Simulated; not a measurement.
# Bands, cutoff and cost in G0W0 for Cs2LiScF6 (Fm-3m)

Aim: see how the G0W0 gap of Cs2LiScF6 (Fm-3m) on PBE moves with empty bands and screening cutoff, and what each rung costs.

Calculated with an electronic-structure code; G0W0 on PBE, plane waves, PAW; PAW set soft_1.

## Step 1: The structure

The structure is cubic, space group Fm-3m (No. 225). Conventional cell: a = 8.791 Å, b = 8.791 Å, c = 8.791 Å, α = 90.00°, β = 90.00°, γ = 90.00°. Cs has 12 F at 3.11 Å nearest. Nearest to Li lie 6 F at 2.33 Å. Nearest to Sc lie 6 F at 2.06 Å. Nearest to F lie 1 Sc at 2.06 Å and 1 Li at 2.33 Å and 4 Cs at 3.11 Å. Farther neighbours and most contacts between anions are not listed.

The cell and positions are those that the Materials Project relaxed with its own functionals (PBE, PBE+U or r2SCAN), kept fixed. Spin-orbit coupling is left out unless a step names it.

## Step 2: 153 empty bands, screening to 54 eV

G0W0 replaces the xc potential by the self-energy, built once from these orbitals. Only a window of levels is corrected, while the sums run over the empty bands that the input names. This step takes PAW set soft_1 files.

Contents of input.yaml:

```yaml
crystal:
  lattice:
    - [0.0, 4.3957373378, 4.3957373378]
    - [4.3957373378, 0.0, 4.3957373378]
    - [4.3957373378, 4.3957373378, 0.0]
  atoms:
    - { symbol: Cs, position: [0.75, 0.75, 0.75] }
    - { symbol: Cs, position: [0.25, 0.25, 0.25] }
    - { symbol: Li, position: [0.5, 0.5, 0.5] }
    - { symbol: Sc, position: [0.0, 0.0, 0.0] }
    - { symbol: F, position: [0.76533224, 0.23466776, 0.23466776] }
    - { symbol: F, position: [0.23466776, 0.23466776, 0.76533224] }
    - { symbol: F, position: [0.23466776, 0.76533224, 0.76533224] }
    - { symbol: F, position: [0.23466776, 0.76533224, 0.23466776] }
    - { symbol: F, position: [0.76533224, 0.23466776, 0.76533224] }
    - { symbol: F, position: [0.76533224, 0.76533224, 0.23466776] }
kpoints:
  mp_grid: { grid: [4, 4, 4] }
hamiltonian:
  xc: pbe
  pseudopotentials: { kind: paw, paw: { folder: soft_1 } }
scf:
  occupations: { method: fixed }
gw:
  n_empty_bands: 153
  ecut_chi: 54
  qp_bands: [v3, c3]
  qp_kpoints: band_edges
  screening: { model: contour_deformation }
```

Command:

```
dft run input.yaml --threads 2 --pin off --max-ram 92160MiB --backend cuda --events-out ev --progress --plain --runs-dir out --devices 1 --max-vram 13GiB
```

Numbers of over 12 decimals in the logs are rounded to 6 here.

Log:

```text
GPUs: using 1 of 1 available (devices: 1).
Engine: dft, x86_64-unknown-linux-gnu
Pseudopotentials: kind: paw
Pseudopotential: Cs, paw, valence charge 9, recommended cutoff 420 eV (normal), soft_1/Cs.paw
Pseudopotential: Li, paw, valence charge 3, recommended cutoff 420 eV (normal), soft_1/Li.paw
Pseudopotential: Sc, paw, valence charge 11, recommended cutoff 420 eV (normal), soft_1/Sc.paw
Pseudopotential: F, paw, valence charge 7, recommended cutoff 420 eV (normal), soft_1/F.paw
Functional definition: PBE
  parameter kappa = 0.804
  parameter beta = 0.066725
  exchange = pbe_x(kappa = kappa, mu = beta*pi^2/3)
  correlation = pbe_c(beta = beta)
device memory: the entry about to start is reckoned to put 2.4 GiB on a device that reports 51.4 GiB free (of which the cap on the GPU budget leaves the run 13.0 GiB)
GPU FFT provider: cuFFT
GPU libraries: cuBLAS 13.8.2, cuFFT 12.4.0, cuSOLVER 12.3.4
Crystal: 10 atoms, lattice volume = 169.873 Å³
Basis set: ecut = 420 eV, 3287 PW (Γ)
Bands: 47, of which v1, the nominal top of the filled ones, is band 37 counted from 1 (36 counted from 0)
Symmetry: 48 space group operations
Space group: Fm-3m (ITA 225), of the structure as read, at distance tolerance 5.5e-5 Å
k-points: 8 of 64
Non-local potential: Cs, projectors of the file, l = 0: 3, l = 1: 2, l = 2: 2, l = 3: 2
Non-local potential: Li, projectors of the file, l = 0: 3, l = 1: 2, l = 2: 1
Non-local potential: Sc, projectors of the file, l = 0: 3, l = 1: 2, l = 2: 3, l = 3: 1
Non-local potential: F, projectors of the file, l = 0: 2, l = 1: 2, l = 2: 1
PAW form: soft (Blöchl's): semilocal exchange-correlation on the pseudo side does not see the compensation charge
PAW one-centre angular grid: Cs, 194 points (default); XC on 64 Gauss nodes
PAW one-centre angular grid: Li, 110 points (default); XC on 96 Gauss nodes
PAW one-centre angular grid: Sc, 590 points (default); XC on 64 Gauss nodes
PAW one-centre angular grid: F, 110 points (default); XC on 64 Gauss nodes
Initial density: superposition of atomic densities (chi_scale 0.1, normalization cell, long waves kept (reshape's long-wave potential 0.00 eV rms))
Initial wavefunctions: pseudopotential atomic-orbital guess
GPU buffer pool allocated for 91125 grid points (all kernels)
GPU transforms: local potential and band sums: pruned to the plane-wave sphere, on 45×45×45
Functional: x = pbe(κ = 0.804, μ = 0.219515), c = pbe(β = 0.066725)
SCF iter   1: F=—  HF=-18555.697450 eV  |F-HF|=—  |Δ(HF+E_count)|=         —  Δρ=1.45e-1  dr2=3.57e1  ethr=3.10e-3  ⟨swp⟩=4.0  Hψ=1326  notcnv=0  defer=52
preconditioner: auto → Resta (q_TF=auto, 2.375 Å⁻¹)  ε∞=4.3  [insulator: Δε(μ)=2.796 eV  Ē_g=12.579 eV  n_scr=50 (ndim 8)  ℏωp=22.8 eV  f_vac=0.001  ε∞_Penn≈4.3]
SCF iter   2: F=—  HF=-18550.179188 eV  |F-HF|=—  |Δ(HF+E_count)|=    5.52e0  Δρ=6.99e-2  dr2=5.81e0  ethr=3.10e-3  ⟨swp⟩=4.1  Hψ=1005  notcnv=0  defer=50
SCF iter   3: F=—  HF=-18548.956003 eV  |F-HF|=—  |Δ(HF+E_count)|=    1.22e0  Δρ=1.99e-2  dr2=1.02e0  ethr=3.10e-3  ⟨swp⟩=3.0  Hψ=786  notcnv=0  defer=38
SCF iter   4: F=—  HF=-18548.778714 eV  |F-HF|=—  |Δ(HF+E_count)|=   1.77e-1  Δρ=8.50e-3  dr2=1.78e-1  ethr=1.38e-3  ⟨swp⟩=3.1  Hψ=872  notcnv=0  defer=47
SCF iter   5: F=—  HF=-18548.741588 eV  |F-HF|=—  |Δ(HF+E_count)|=   3.71e-2  Δρ=4.94e-3  dr2=5.60e-2  ethr=2.41e-4  ⟨swp⟩=2.8  Hψ=704  notcnv=0  defer=56
SCF iter   6: F=—  HF=-18548.731415 eV  |F-HF|=—  |Δ(HF+E_count)|=   1.02e-2  Δρ=6.23e-4  dr2=8.39e-4  ethr=7.56e-5  ⟨swp⟩=3.0  Hψ=686  notcnv=0  defer=58
SCF iter   7: F=—  HF=-18548.731570 eV  |F-HF|=—  |Δ(HF+E_count)|=   1.55e-4  Δρ=2.65e-4  dr2=1.79e-4  ethr=1.13e-6  ⟨swp⟩=2.0  Hψ=555  notcnv=0  defer=61
SCF iter   8: F=—  HF=-18548.731536 eV  |F-HF|=—  |Δ(HF+E_count)|=   3.37e-5  Δρ=4.87e-5  dr2=7.28e-6  ethr=2.42e-7  ⟨swp⟩=2.0  Hψ=643  notcnv=0  defer=58
SCF iter   9: F=—  HF=-18548.731536 eV  |F-HF|=—  |Δ(HF+E_count)|=   4.20e-7  Δρ=9.55e-6  dr2=1.21e-7  ethr=9.84e-9  ⟨swp⟩=2.0  Hψ=575  notcnv=0  defer=36
SCF iter  10: F=-18548.731536 eV  HF=-18548.731536 eV  |F-HF|=2.12e-9  |Δ(HF+E_count)|=   1.85e-8  Δρ=1.01e-6  dr2=1.55e-9  ethr=1.35e-10  ⟨swp⟩=9.4  Hψ=1397  notcnv=0
SCF 1 converged in 10 iterations: F = -18548.731536 eV  dr2 = 1.55e-9
  greatest PAW one-centre occupation: 1.000 electrons in one spin orbital (limit 2), on the Li atom at site 2 (counted from 0), in its partial waves of l = 0
device memory: the entry about to start is reckoned to put 2.9 GiB on a device that reports 51.2 GiB free (of which the cap on the GPU budget leaves the run 13.0 GiB)
NSCF: frozen V_eff on 8 k-points
the band table was solved once the SCF had ended and its energy, with any forces and stress, was formed, with the checks that follow a solve (1419 applications of the Hamiltonian). They found nothing against the state; the energy, forces and stress were not computed again (output.eigenvalues in the input reference)
device memory: the entry about to start is reckoned to put 2.8 GiB on a device that reports 49.5 GiB free (of which the cap on the GPU budget leaves the run 13.0 GiB)
NSCF: frozen V_eff on 8 k-points
G₀W₀ screening: q 1/8
[... further progress lines ...]
[...]
E_kinetic    = 1698.872791
  E_local      = -5546.299231  (includes V_loc(G=0)·N_el)
  E_nonlocal   = 686.240156
  E_hartree    = 2127.222624
  E_xc         = -921.588071
  E_vxc        = -992.044163  (∫ρ·V_xc dr)
  E_paw        = -12362.226743  (= ΣΔE_a)
  E_vpaw       = -637.087821  (= ΣTr[D̂ρ^β])
  E_aug_tail   = 0.004553  (compensation charges beyond the density's cutoff)
  E_ewald      = -4230.957613
  E_smearing   = -0.000000  (= −TS)
  E_closure    = 0.000000  (closes the sum)
  Σ components = -18548.731536   (vs F -18548.731536, Δ=0.00e0)
--- Band table (eV; the first three rows and the last of 8) ---
  k-point 0: bands = [... 33 lower, 2.1833, 2.1927, 2.1927, 2.1927, 8.8842, 8.8842, 8.8842, 9.8029, ... 6 higher]
  k-point 1: bands = [... 33 lower, 2.0868, 2.1387, 2.1930, 2.1930, 8.9136, 8.9136, 8.9175, 10.4738, ... 6 higher]
  k-point 2: bands = [... 33 lower, 2.1086, 2.1086, 2.1098, 2.1098, 8.9375, 8.9375, 8.9590, 10.7379, ... 6 higher]
  k-point 7: bands = [... 33 lower, 1.9228, 1.9585, 2.1220, 2.1220, 8.9684, 8.9684, 9.0138, 10.4555, ... 6 higher]
--- G₀W₀: contour deformation, 5 samples at zero and on the imaginary axis and 0 off it, 64 q-points, 153 empty bands' worth ---
  eigenvalues of the whole cell's RPA ε∞ on this k-mesh (on a slab, of 1 + 4πα/V) = 2.3089, 2.3089, 2.3089; static W/v taken at q = 0 is 0.433103
  bands read: the sum over 190 bands ends inside a degenerate multiplet in 1 slot, whose members it reads at an even weight; the widest, k=0: bands 189 to 191 (counted from 1) at 2/3 each
  gw.qp_kpoints: band_edges: 8 of 8 stored k-points solved, in 1 pass; an edge of the gap read off the rows below is read off those points alone
  `?` marks the rows in doubt; gw_qp.tsv's column doubts and the gw_qp event give each row's grounds
    ik  band        ε_KS         Σx   Σc(E_QP)       V_xc       Z   E_QP_lin       E_QP  E_QP is
     0    35      2.1927   -31.4526     5.8539   -23.6258  0.7770     0.1634     0.2198  root
     0    36      2.1927   -31.4526     5.8539   -23.6258  0.7770     0.1634     0.2198  root
     0    37      2.1927   -31.4526     5.8539   -23.6258  0.7770     0.1634     0.2198  root
     0    38      8.8842   -11.3518    -5.2988   -19.7394  0.8008    12.1117    11.9730  root ?
     0    39      8.8842   -11.3518    -5.2988   -19.7394  0.8008    12.1117    11.9730  root ?
     0    40      8.8842   -11.3518    -5.2988   -19.7394  0.8008    12.1117    11.9730  root ?
     1    35      2.1387   -31.3371     5.8528   -23.5021  0.7767     0.0992     0.1566  root
     1    36      2.1930   -30.9530     5.5656   -23.4701  0.7834     0.2254     0.2757  root
     1    37      2.1930   -30.9530     5.5656   -23.4701  0.7834     0.2254     0.2757  root
     1    38      8.9136   -11.4730    -5.3011   -19.8704  0.8000    12.1503    12.0099  root ?
     1    39      8.9136   -11.4730    -5.3011   -19.8704  0.8000    12.1503    12.0099  root ?
     1    40      8.9175   -11.4729    -5.3138   -19.8878  0.7998    12.1597    12.0185  root ?
     2    35      2.1086   -30.7892     5.6338   -23.2039  0.7807     0.1031     0.1572  root
     2    36      2.1098   -30.6188     5.4443   -23.2678  0.7856     0.1540     0.2032  root
     2    37      2.1098   -30.6188     5.4443   -23.2678  0.7856     0.1540     0.2032  root
     2    38      8.9375   -11.5463    -5.3018   -19.9483  0.7996    12.1790    12.0378  root ?
     2    39      8.9375   -11.5463    -5.3018   -19.9483  0.7996    12.1790    12.0378  root ?
     2    40      8.9590   -11.5976    -5.3685   -20.0955  0.7982    12.2351    12.0885  root ?
     3    35      2.1328   -30.8961     5.5992   -23.3628  0.7823     0.1466     0.1986  root
     3    36      2.1328   -30.8961     5.5992   -23.3628  0.7823     0.1466     0.1986  root
     3    37      2.1872   -31.4318     5.8515   -23.6063  0.7770     0.1567     0.2132  root
     3    38      8.9067   -11.3736    -5.3517   -19.8353  0.7997    12.1593    12.0167  root ?
     3    39      8.9434   -11.6446    -5.3038   -20.0566  0.7990    12.1941    12.0516  root ?
     3    40      8.9434   -11.6446    -5.3038   -20.0566  0.7990    12.1941    12.0516  root ?
     4    35      2.0459   -30.7298     5.6190   -23.1553  0.7812     0.0362     0.0904  root
     4    36      2.0651   -30.6782     5.6074   -23.1162  0.7813     0.0563     0.1105  root
     4    37      2.1725   -31.0329     5.6754   -23.4079  0.7805     0.1690     0.2228  root
     4    38      8.9390   -11.4891    -5.3694   -19.9816  0.7987    12.2074    12.0621  root ?
     4    39      8.9786   -11.7721    -5.3309   -20.2290  0.7978    12.2506    12.1046  root ?
     4    40      8.9838   -11.7730    -5.3507   -20.2573  0.7975    12.2648    12.1174  root ?
     5    35      2.0825   -31.0973     5.8035   -23.3085  0.7773     0.0395     0.0972  root
     5    36      2.0906   -30.9546     5.7261   -23.2574  0.7790     0.0633     0.1193  root
     5    37      2.1962   -30.8048     5.5115   -23.3808  0.7843     0.2337     0.2836  root
     5    38      8.9434   -11.5596    -5.3176   -19.9843  0.7992    12.1929    12.0504  root ?
     5    39      8.9552   -11.6606    -5.3348   -20.1165  0.7984    12.2211    12.0762  root ?
     5    40      8.9573   -11.6248    -5.3515   -20.1010  0.7983    12.2277    12.0821  root ?
     6    35      2.0472   -30.3053     5.4090   -22.9716  0.7853     0.0715     0.1226  root
     6    36      2.0472   -30.3053     5.4090   -22.9716  0.7853     0.0715     0.1226  root
     6    37      2.1818   -31.4110     5.8493   -23.5865  0.7770     0.1499     0.2066  root
     6    38      8.9293   -11.3908    -5.4070   -19.9293  0.7986    12.2075    12.0607  root ?
     6    39      9.0142   -11.9539    -5.3531   -20.4528  0.7964    12.3098    12.1600  root ?
     6    40      9.0142   -11.9539    -5.3531   -20.4528  0.7964    12.3098    12.1600  root ?
     7    35      1.9585   -30.6322     5.5441   -23.1479  0.7829    -0.0342     0.0183  root
     7    36      2.1220   -30.9456     5.6918   -23.2912  0.7798     0.1043     0.1594  root
     7    37      2.1220   -30.9456     5.6918   -23.2912  0.7798     0.1043     0.1594  root
     7    38      8.9684   -11.6417    -5.3784   -20.1560  0.7977    12.2521    12.1043  root ?
     7    39      8.9684   -11.6417    -5.3784   -20.1560  0.7977    12.2521    12.1043  root ?
     7    40      9.0138   -11.9517    -5.3525   -20.4497  0.7964    12.3090    12.1592  root ?
[key lines of the parts left out:]
SCF converged after 10 iterations
Free energy (F): -18548.731536 eV
Fermi energy:    2.196175 eV
```

Run time: 22 s. Hardware: 1 × NVIDIA H100 80GB HBM3 (shared by 6 runs) with 2 threads of AMD EPYC 7R13 (Zen 3), shared host; peak memory 1.2 GiB.

In the SCF lines HF is the Harris–Foulkes energy and dr2 the Hartree energy of the density residual, in eV; the loop may stop once dr2 is under the threshold and the program's other checks hold. Hψ counts applications of the Hamiltonian.

Numbers from this step:

- bands summed: 190
- RPA ε∞ on this mesh (eigenvalues): 2.309, 2.309, 2.309
- plane waves in the screening matrix: 169
- q-points in the mesh: 64
- G0W0 gap on the mesh: 11.69 eV
- k of the valence top: 0, 0.25, -0.25
- k of the conduction bottom: 0, 0, 0
- starting gap on the mesh: 6.688 eV
- Z at the valence top: 0.7843
- Z at the conduction bottom: 0.8008
- least direct G0W0 gap on the computed points: 11.73 eV

The gap on the mesh goes from 6.69 eV to 11.69 eV, a correction of +5.00 eV. The program marks an edge row as in doubt. Between the two edge states, bare exchange in place of the xc potential would open the gap by 15.81 eV, and correlation takes back 10.81 eV.

## Step 3: 432 empty bands, screening to 108 eV

Another rung: the empty bands reach about as high as the screening cutoff, so the two stay in balance.

Changes to input.yaml since step 2:

```diff
@@ -24,4 +24,4 @@
 gw:
-  n_empty_bands: 153
-  ecut_chi: 54
+  n_empty_bands: 432
+  ecut_chi: 108
   qp_bands: [v3, c3]
```

Log:

```text
GPUs: using 1 of 1 available (devices: 1).
[...]
GPU FFT provider: cuFFT
GPU libraries: cuBLAS 13.8.2, cuFFT 12.4.0, cuSOLVER 12.3.4
Crystal: 10 atoms, lattice volume = 169.873 Å³
Basis set: ecut = 420 eV, 3287 PW (Γ)
Bands: 47, of which v1, the nominal top of the filled ones, is band 37 counted from 1 (36 counted from 0)
Symmetry: 48 space group operations
[...]
k-points: 8 of 64
[...]
GPU buffer pool allocated for 91125 grid points (all kernels)
[...]
SCF iter   1: F=—  HF=-18555.697450 eV  |F-HF|=—  |Δ(HF+E_count)|=         —  Δρ=1.45e-1  dr2=3.57e1  ethr=3.10e-3  ⟨swp⟩=4.0  Hψ=1326  notcnv=0  defer=52
[...]
SCF iter  10: F=-18548.731536 eV  HF=-18548.731536 eV  |F-HF|=2.12e-9  |Δ(HF+E_count)|=   1.85e-8  Δρ=1.01e-6  dr2=1.55e-9  ethr=1.35e-10  ⟨swp⟩=9.4  Hψ=1397  notcnv=0
SCF 1 converged in 10 iterations: F = -18548.731536 eV  dr2 = 1.55e-9
[...]
NSCF: frozen V_eff on 8 k-points
[...]
G₀W₀ screening: q 1/8
[... further progress lines ...]
[...]
SCF converged after 10 iterations
Free energy (F): -18548.731536 eV
[...]
Internal energy: -18548.731536 eV  (E = F + TS)
E sigma→0 (E₀):  -18548.731536 eV
Fermi energy:    2.196175 eV
[...]
--- Band table (eV; the first three rows and the last of 8) ---
  k-point 0: bands = [... 33 lower, 2.1833, 2.1927, 2.1927, 2.1927, 8.8842, 8.8842, 8.8842, 9.8029, ... 6 higher]
  k-point 1: bands = [... 33 lower, 2.0868, 2.1387, 2.1930, 2.1930, 8.9136, 8.9136, 8.9175, 10.4738, ... 6 higher]
[...]
0    40      8.8842   -11.3518    -5.7178   -19.7394  0.7952    11.6528    11.5540  root
     1    35      2.1387   -31.3371     5.9715   -23.5021  0.7681     0.2262     0.2753  root
     1    36      2.1930   -30.9530     5.6465   -23.4701  0.7748     0.3119     0.3566  root
[...]
1    40      8.9175   -11.4729    -5.7326   -19.8878  0.7941    11.7003    11.5997  root ?
[...]
2    38      8.9375   -11.5463    -5.7189   -19.9483  0.7938    11.7214    11.6206  root ?
     2    39      8.9375   -11.5463    -5.7189   -19.9483  0.7938    11.7214    11.6206  root ?
     2    40      8.9590   -11.5976    -5.7900   -20.0955  0.7924    11.7715    11.6670  root ?
[...]
3    38      8.9067   -11.3736    -5.7737   -19.8353  0.7941    11.6961    11.5947  root ?
     3    39      8.9434   -11.6446    -5.7208   -20.0566  0.7932    11.7363    11.6345  root ?
     3    40      8.9434   -11.6446    -5.7208   -20.0566  0.7932    11.7363    11.6345  root ?
[...]
4    38      8.9390   -11.4891    -5.7916   -19.9816  0.7930    11.7434    11.6400  root ?
[...]
6    37      2.1818   -31.4110     5.9694   -23.5865  0.7683     0.2784     0.3267  root
[...]
6    40      9.0142   -11.9539    -5.7712   -20.4528  0.7904    11.8491    11.7419  root ?
     7    35      1.9585   -30.6322     5.6167   -23.1479  0.7748     0.0438     0.0908  root
     7    36      2.1220   -30.9456     5.7903   -23.2912  0.7713     0.2098     0.2579  root
     7    37      2.1220   -30.9456     5.7903   -23.2912  0.7713     0.2098     0.2579  root
     7    38      8.9684   -11.6417    -5.8002   -20.1560  0.7919    11.7879    11.6825  root ?
     7    39      8.9684   -11.6417    -5.8002   -20.1560  0.7919    11.7879    11.6825  root ?
     7    40      9.0138   -11.9517    -5.7706   -20.4497  0.7905    11.8483    11.7412  root ?
```

Wall time 36 s (1 × NVIDIA H100 80GB HBM3 (shared by 6 runs) with 2 threads); peak memory 1.5 GiB.

Numbers from this step:

* bands summed: 469
* RPA ε∞ on this mesh (eigenvalues): 2.304, 2.304, 2.304
* plane waves in the screening matrix: 411
* q-points in the mesh: 64
* G0W0 gap on the mesh: 11.20 eV
* k of the valence top: 0, 0.25, -0.25
* k of the conduction bottom: 0, 0, 0
* starting gap on the mesh: 6.688 eV
* Z at the valence top: 0.7758
* Z at the conduction bottom: 0.7952
* least direct G0W0 gap on the computed points: 11.21 eV

Against the run with 4×4×4 mesh, 153 empty bands, screening to 54 eV, PAW set soft_1 files, the gap moves by −0.49 eV.

## Step 4: 931 empty bands, screening to 180 eV

Changes to input.yaml since step 3:

```diff
@@ -24,4 +24,4 @@
 gw:
-  n_empty_bands: 432
-  ecut_chi: 108
+  n_empty_bands: 931
+  ecut_chi: 180.0
   qp_bands: [v3, c3]
```

Log:

```text
GPUs: using 1 of 1 available (devices: 1).
[...]
GPU FFT provider: cuFFT
GPU libraries: cuBLAS 13.8.2, cuFFT 12.4.0, cuSOLVER 12.3.4
Crystal: 10 atoms, lattice volume = 169.873 Å³
Basis set: ecut = 420 eV, 3287 PW (Γ)
Bands: 47, of which v1, the nominal top of the filled ones, is band 37 counted from 1 (36 counted from 0)
Symmetry: 48 space group operations
[...]
k-points: 8 of 64
[...]
1    36      2.1930   -30.9530     5.4940   -23.4701  0.7708     0.1503     0.2041  root
[...]
7    37      2.1220   -30.9456     5.6449   -23.2912  0.7673     0.0550     0.1125  root
     7    38      8.9684   -11.6417    -5.9966   -20.1560  0.7899    11.5752    11.4861  root
     7    39      8.9684   -11.6417    -5.9966   -20.1560  0.7899    11.5752    11.4861  root
     7    40      9.0138   -11.9517    -5.9692   -20.4497  0.7884    11.6331    11.5426  root
[key lines of the parts left out:]
SCF converged after 10 iterations
Free energy (F): -18548.731536 eV
Fermi energy:    2.196175 eV
```

Elapsed: 80 s, on 1 × NVIDIA H100 80GB HBM3 (shared by 6 runs) with 2 threads; peak memory 2.5 GiB.

Numbers from this step:

```
bands summed                                 : 968
RPA ε∞ on this mesh (eigenvalues)            : 2.300, 2.300, 2.300
plane waves in the screening matrix          : 941
G0W0 gap on the mesh                         : 11.16 eV
k of the valence top                         : 0, 0.25, -0.25
k of the conduction bottom                   : 0, 0, 0
starting gap on the mesh                     : 6.688 eV
least direct G0W0 gap on the computed points : 11.16 eV
```

Against the run with 4×4×4 mesh, 432 empty bands, screening to 108 eV, PAW set soft_1 files, the gap moves by −0.04 eV.

[end of part 1 of 2]

[Paths, hosts, dates, memory and timing lines, banners, echoed tables and standing remarks are left out of the program output.]

[Logs are printed without paths, hosts, clocks, repeated set-up lines and the standing remarks that a program may print on its own settings, such as how far it seeks lower states.]

[Runs of the session that timed out or met a known fault of the program may be left out.]

[Cells called generated may have been cut or substituted from an entry of the Crystallography Open Database or the Materials Project.]

[Hosts, paths, dates, database ids (printed as entryN), source tags and the programs' standing remarks are cut or masked in the printed files.]
